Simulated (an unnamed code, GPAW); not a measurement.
## AgCl (001), 5 units: dipole along the normal against field, fitted and tested on a withheld row

System: AgCl (001), 5 units, 5 Ag and 5 Cl in the cell. Cell as run: a = 3.880, b = 3.880, c = 27.715 Å, angles 90.0, 90.0, 90.0°, 10 atoms.

Method: unnamed-code plane waves; layer without images along its normal, relaxation of atoms and in-plane cell; induced dipole against applied field (GPAW 26.7.0 and the unnamed code). Settings shared by all rows: cutoff 400 eV. The levels nearest the Fermi level on the mesh lie 0.943 eV apart, so the slab is gapped there: the smearing puts the Fermi level inside the gap, and from either face the ionisation energy is the work function plus 0.52 eV. Both are Kohn-Sham levels on the mesh, and semilocal gaps are too small, so the affinity tends to come out too large and the ionisation energy too small. The layer's cell and atoms come from the relaxation; spin-orbit coupling and temperature are left out.

Computed values, one withheld:

| field (V/Å) | dipole along the normal (e·Å) |
| --- | --- |
| -0.2 | -0.1900 |
| -0.1 | -0.0949 |
| -0.05 | -0.0475 |
| 0 | 0.0007 |
| 0.05 | 0.0475 |
| 0.1 | ? |
| 0.2 | 0.1900 |
| 0.3 | 0.2858 |

Q: Fit the rows given and predict the dipole along the normal at field = 0.1 V/Å.

**Law.** In a weak field the induced dipole is proportional to the field, so the points should lie on a straight line whose intercept is the permanent dipole. In symbols, p = c0 + c1 F, with dipole along the normal in e·Å.

**Fit.** Least squares on 7 rows: the means are 0.0285714 for F and 0.0273714 for the value; the sums about the means are Sxx = 0.179286 and Sxy = 0.170506. So c1 = Sxy/Sxx = 0.951028 and c0 = 0.0273714 − c1 × 0.0285714 = 1.9920e-4.

| field (V/Å) | computed | fit | computed − fit |
| --- | --- | --- | --- |
| -0.2 | -0.1900 | -0.19001 | 0.00001 |
| -0.1 | -0.0949 | -0.09490 | 0.00000 |
| -0.05 | -0.0475 | -0.04735 | -0.00015 |
| 0 | 0.0007 | 0.00020 | 0.00050 |
| 0.05 | 0.0475 | 0.04775 | -0.00025 |
| 0.2 | 0.1900 | 0.19040 | -0.00040 |
| 0.3 | 0.2858 | 0.28551 | 0.00029 |

The slope, 0.951 e Å²/V, is the response of the cell; times 14.40 eV Å it is a polarisability volume α of 13.7 Å³. Over the cell's area of 15.06 Å², 4πα/A = 11.4 Å, which in a slab model is d (1 − 1/ε).

**Prediction.** At field = 0.1 V/Å the law predicts 0.09530 e·Å. The computed value is 0.0949 e·Å, 0.00040 below the prediction (0.4 % of it). The row lies between fitted rows, so this is an interpolation. The miss is 1.4 times the rms residual of the fit, 0.00029.

Wall times in the study that this comes from, which may hold more runs than are used here (GPAW, whole script, PBE, AgCl, 10 atoms, k-mesh 7×7, cutoff 400 eV): 8 runs, 1.8 to 6.6 min each, on 1 thread of Intel Xeon Platinum 8375C at 2.90GHz (Ice Lake), shared host.

[Hosts, paths, dates, database ids (printed as entryN), source tags and the programs' standing remarks are cut or masked in the printed files.]
